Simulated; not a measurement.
# AgCl(001) slab, 2 layers: the cell at rest, part 2 of 2

Wanted: the relaxed cell of AgCl(001) slab, 2 layers.

DFT LDA, scalar-relativistic, plane waves, PAW; PAW set soft_1.

So far. Step 2 (A coarse first look): The coarse mesh shows a gap of 0.99 eV.

### 4. Tight relaxation

Phonons need a cell at rest on their own settings, so the relaxation is repeated with tight tolerances on forces and stress, using the mesh and the filling of the phonon run that follows.

The program solves this slab on a cell height of its own, 31.1 Å, in place of the one typed.

Contents of input.yaml:

```yaml
crystal:
  lattice:
    - [2.4773748537, 2.4773748537, 0.0]
    - [-2.4773748537, 2.4773748537, 0.0]
    - [0.0, 0.0, 29.3500236]
  atoms:
    - { symbol: Ag, position: [0.0, 0.0, 0.2425134028] }
    - { symbol: Ag, position: [0.5, 0.5, 0.2949648703] }
    - { symbol: Cl, position: [0.5, 0.5, 0.2062275419] }
    - { symbol: Cl, position: [0.0, 0.0, 0.3312507312] }
  periodic: [true, true, false]
kpoints:
  mp_grid: { grid: [8, 8, 1] }
hamiltonian:
  xc: lda
  pseudopotentials: { kind: paw, paw: { folder: soft_1 }, xc_functional: pbe }
scf:
  occupations: { method: fixed }
output:
  forces: true
  stress: true
  eigenvalues: true
  write_density: true
  write_potential: true
  elf: true
  volumetric_format: npy
relax:
  adjacent_minimum: "off"
  f_tol: 0.001
  max_steps: 60
  cell: { stress_2d_tol: 0.002 }
```

Started as:

```bash
$ dft run input.yaml --threads 8 --pin off --max-ram 16384MiB --backend cpu --events-out ev --progress --plain --runs-dir out
```

Numbers of over 12 decimals in the logs are rounded to 6 here.

The log of the run:

```text
[...]
Crystal: 4 atoms, lattice volume = 382.223 Å³
Basis set: ecut = 420 eV, 7429 PW (Γ)
Bands: 32, of which v1, the nominal top of the filled ones, is band 26 counted from 1 (25 counted from 0)
Symmetry: 16 space group operations
[...]
k-points: 15 of 64
[...]
--- Relaxed structure (4 steps of the walk, 3 accepted, 1 SCFs on fresh bases) ---
[...]
cell:  # Å, volume = 381.9565 Å³
    - [2.476513, 2.476513, 0.0]
    - [-2.476513, 2.476513, 0.0]
    - [0.0, 0.0, 31.138867]
  atoms:
    - { symbol: Ag, position: [0, 0, 0.228591] }
    - { symbol: Ag, position: [0.5, 0.5, 0.278011] }
    - { symbol: Cl, position: [0.5, 0.5, 0.194348] }
    - { symbol: Cl, position: [0, 0, 0.312254] }
[key lines of the parts left out:]
SCF converged after 10 iterations
Free energy (F): -17005.591684 eV
Fermi energy:    -6.833519 eV
P = ½ c Tr σ = -0.0004 N/m
```

The job ended after 11 s (8 threads of Arm Neoverse V1, shared host; peak memory 0.99 GiB; 78 s of CPU time).

The steps of the relaxation:

| step | energy less that of the first step (eV) | largest force component (eV/Å) | volume (Å³) |
| --- | --- | --- | --- |
| 1 | 0.0000 | 0.0007 | 382.22 |
| 2 | 0.0000 | 0.0012 | 382.09 |
| 3 | 0.0000 | 0.0034 | 381.92 |
| 4 | 0.0000 | 0.0002 | 381.96 |
| 5* | 0.0000 | 0.0002 | 381.96 |

Relaxation steps marked * repeat the geometry before them on a plane-wave basis chosen anew for their cell, so energy and pressure can jump there. Relaxation step 3 was tried and not accepted.

Forces are held to the 16 operations that the run works with; a distortion that breaks them can't arise in this run.

| cell as run | before | after | change |
| --- | --- | --- | --- |
| a (Å) | 3.504 | 3.502 | -0.0 % |
| b (Å) | 3.504 | 3.502 | -0.0 % |

The relaxed structure:

```
Ag Cl
1.0
     2.47651    2.47651    0.00000
    -2.47651    2.47651    0.00000
     0.00000    0.00000   31.13887
Ag Cl
2 2
Direct
  0.00000 0.00000 0.22859
  0.50000 0.50000 0.27801
  0.50000 0.50000 0.19435
  0.00000 0.00000 0.31225
```

This step gave:

```yaml
gap_on_the_k_mesh: 1.384 eV
direct_gap_on_mesh: 1.644 eV
area_per_atom: 3.067 Å²
```

ELF in the ac plane at fractional y = 0.000, with atoms of Ag and Cl within 0.2 Å of it. It is the smooth field of the valence electrons, not physical close to the nuclei.

Ten even steps from '_' (0.00) to '@' (0.84), each cell a mean:
```
____________________________
____________________________
____________________________
____________________________
____________________________
____________________________
____________________________
____________________________
____________________________
____________________________
____________________________
____________________________
____________________________
____________________________
____________________________
%%%%##**==::______::++**##%%
**##@@@@%%==..__..++%%@@@@##
======--::..____....::--====
##**++==::..____....::==++##
::......______________....::
____________________________
____________________________
____________________________
____________________________
```
Columns run along a (3.5 Å), rows up along c (31.1 Å). Atoms in or near the plane, at fractional coordinates: Ag at (0.00, 0.23), Cl at (0.00, 0.31).

Electrostatic potential energy in the ac plane at fractional y = 0.000, with atoms of Ag and Cl within 0.2 Å of it. With pseudopotentials it is smooth inside the atoms' cores, unlike the true potential.

Values in eV, 24 rows by 14 columns, each cell a mean:
```
  0   0   0   0   0   0   0   0   0   0   0   0   0   0
  0   0   0   0   0   0   0   0   0   0   0   0   0   0
  0   0   0   0   0   0   0   0   0   0   0   0   0   0
  0   0   0   0   0   0   0   0   0   0   0   0   0   0
  0   0   0   0   0   0   0   0   0   0   0   0   0   0
  0   0   0   0   0   0   0   0   0   0   0   0   0   0
  0   0   0   0   0   0   0   0   0   0   0   0   0   0
  0   0   0   0   0   0   0   0   0   0   0   0   0   0
  0   0   0   0   0   0   0   0   0   0   0   0   0   0
  0   0   0   0   0   0   0   0   0   0   0   0   0   0
  0   0   0   0   0   0   0   0   0   0   0   0   0   0
  0   0   0   0   0   0   0   0   0   0   0   0   0   0
  0   0   0   0   0   0   0   0   0   0   0   0   0   0
  0   0   0   0   0   0   0   0   0   0   0   0   0   0
  0   0   0   0   0   0   0   0   0   0   0   0   0   0
 -9  -8  -5  -2  -1  -1   0   0   0  -1  -1  -3  -6  -8
-29 -29 -27 -18  -6  -3  -2  -2  -2  -3  -8 -21 -28 -29
-16 -15 -11  -7  -4  -3  -3  -3  -3  -3  -4  -8 -12 -15
-20 -25 -28 -24 -11  -5  -3  -3  -3  -5 -14 -26 -28 -24
 -8  -7  -6  -3  -2  -1  -1  -1  -1  -2  -2  -4  -6  -8
  0   0   0   0   0   0   0   0   0   0   0   0   0   0
  0   0   0   0   0   0   0   0   0   0   0   0   0   0
  0   0   0   0   0   0   0   0   0   0   0   0   0   0
  0   0   0   0   0   0   0   0   0   0   0   0   0   0
```
Columns run along a (3.5 Å; values clipped at the 3rd and 97th percentile), rows up along c (31.1 Å). Atoms in or near the plane, at fractional coordinates: Ag at (0.00, 0.23), Cl at (0.00, 0.31).

Valence density in the ac plane at fractional y = 0.000, with atoms of Ag and Cl within 0.2 Å of it. It is the smooth field of the valence electrons, not physical close to the nuclei.

Values in e/Å³, 24 rows by 14 columns, each cell a mean:
```
 0  0  0  0  0  0  0  0  0  0  0  0  0  0
 0  0  0  0  0  0  0  0  0  0  0  0  0  0
 0  0  0  0  0  0  0  0  0  0  0  0  0  0
 0  0  0  0  0  0  0  0  0  0  0  0  0  0
 0  0  0  0  0  0  0  0  0  0  0  0  0  0
 0  0  0  0  0  0  0  0  0  0  0  0  0  0
 0  0  0  0  0  0  0  0  0  0  0  0  0  0
 0  0  0  0  0  0  0  0  0  0  0  0  0  0
 0  0  0  0  0  0  0  0  0  0  0  0  0  0
 0  0  0  0  0  0  0  0  0  0  0  0  0  0
 0  0  0  0  0  0  0  0  0  0  0  0  0  0
 0  0  0  0  0  0  0  0  0  0  0  0  0  0
 0  0  0  0  0  0  0  0  0  0  0  0  0  0
 0  0  0  0  0  0  0  0  0  0  0  0  0  0
 0  0  0  0  0  0  0  0  0  0  0  0  0  0
 0  0  0  0  0  0  0  0  0  0  0  0  0  0
 1  1  1  1  0  0  0  0  0  0  0  1  1  1
 1  1  1  0  0  0  0  0  0  0  0  0  1  1
14 11  5  2  0  0  0  0  0  0  1  2  6 12
 0  0  0  0  0  0  0  0  0  0  0  0  0  0
 0  0  0  0  0  0  0  0  0  0  0  0  0  0
 0  0  0  0  0  0  0  0  0  0  0  0  0  0
 0  0  0  0  0  0  0  0  0  0  0  0  0  0
 0  0  0  0  0  0  0  0  0  0  0  0  0  0
```
Columns run along a (3.5 Å), rows up along c (31.1 Å). Atoms in or near the plane, at fractional coordinates: Ag at (0.00, 0.23), Cl at (0.00, 0.31).

The largest force component left is 0.21 meV/Å, within the tolerances set.

### 5. What came out

```json
{
 "space group after relaxation (within 0.01 Å)": "P4/nmm",
 "lattice constant a": "3.502 Å",
 "lattice constant b": "3.502 Å",
 "area per atom": "3.07 Å²",
 "gap on the k-mesh": "1.38 eV"
}
```

What this shows: The largest force component left is 0.21 meV/Å, within the tolerances set. The relaxation keeps the symmetry of its start, so it says nothing on stability against lower symmetry. The PAW files were made for PBE and serve the other functionals too. The starting cell was built on a prototype and not taken from a measurement.

[Logs are printed without paths, hosts, clocks, repeated set-up lines and the standing remarks that a program may print on its own settings, such as how far it seeks lower states.]

[Hosts, paths, dates, database ids (printed as entryN), source tags and the programs' standing remarks are cut or masked in the printed files.]
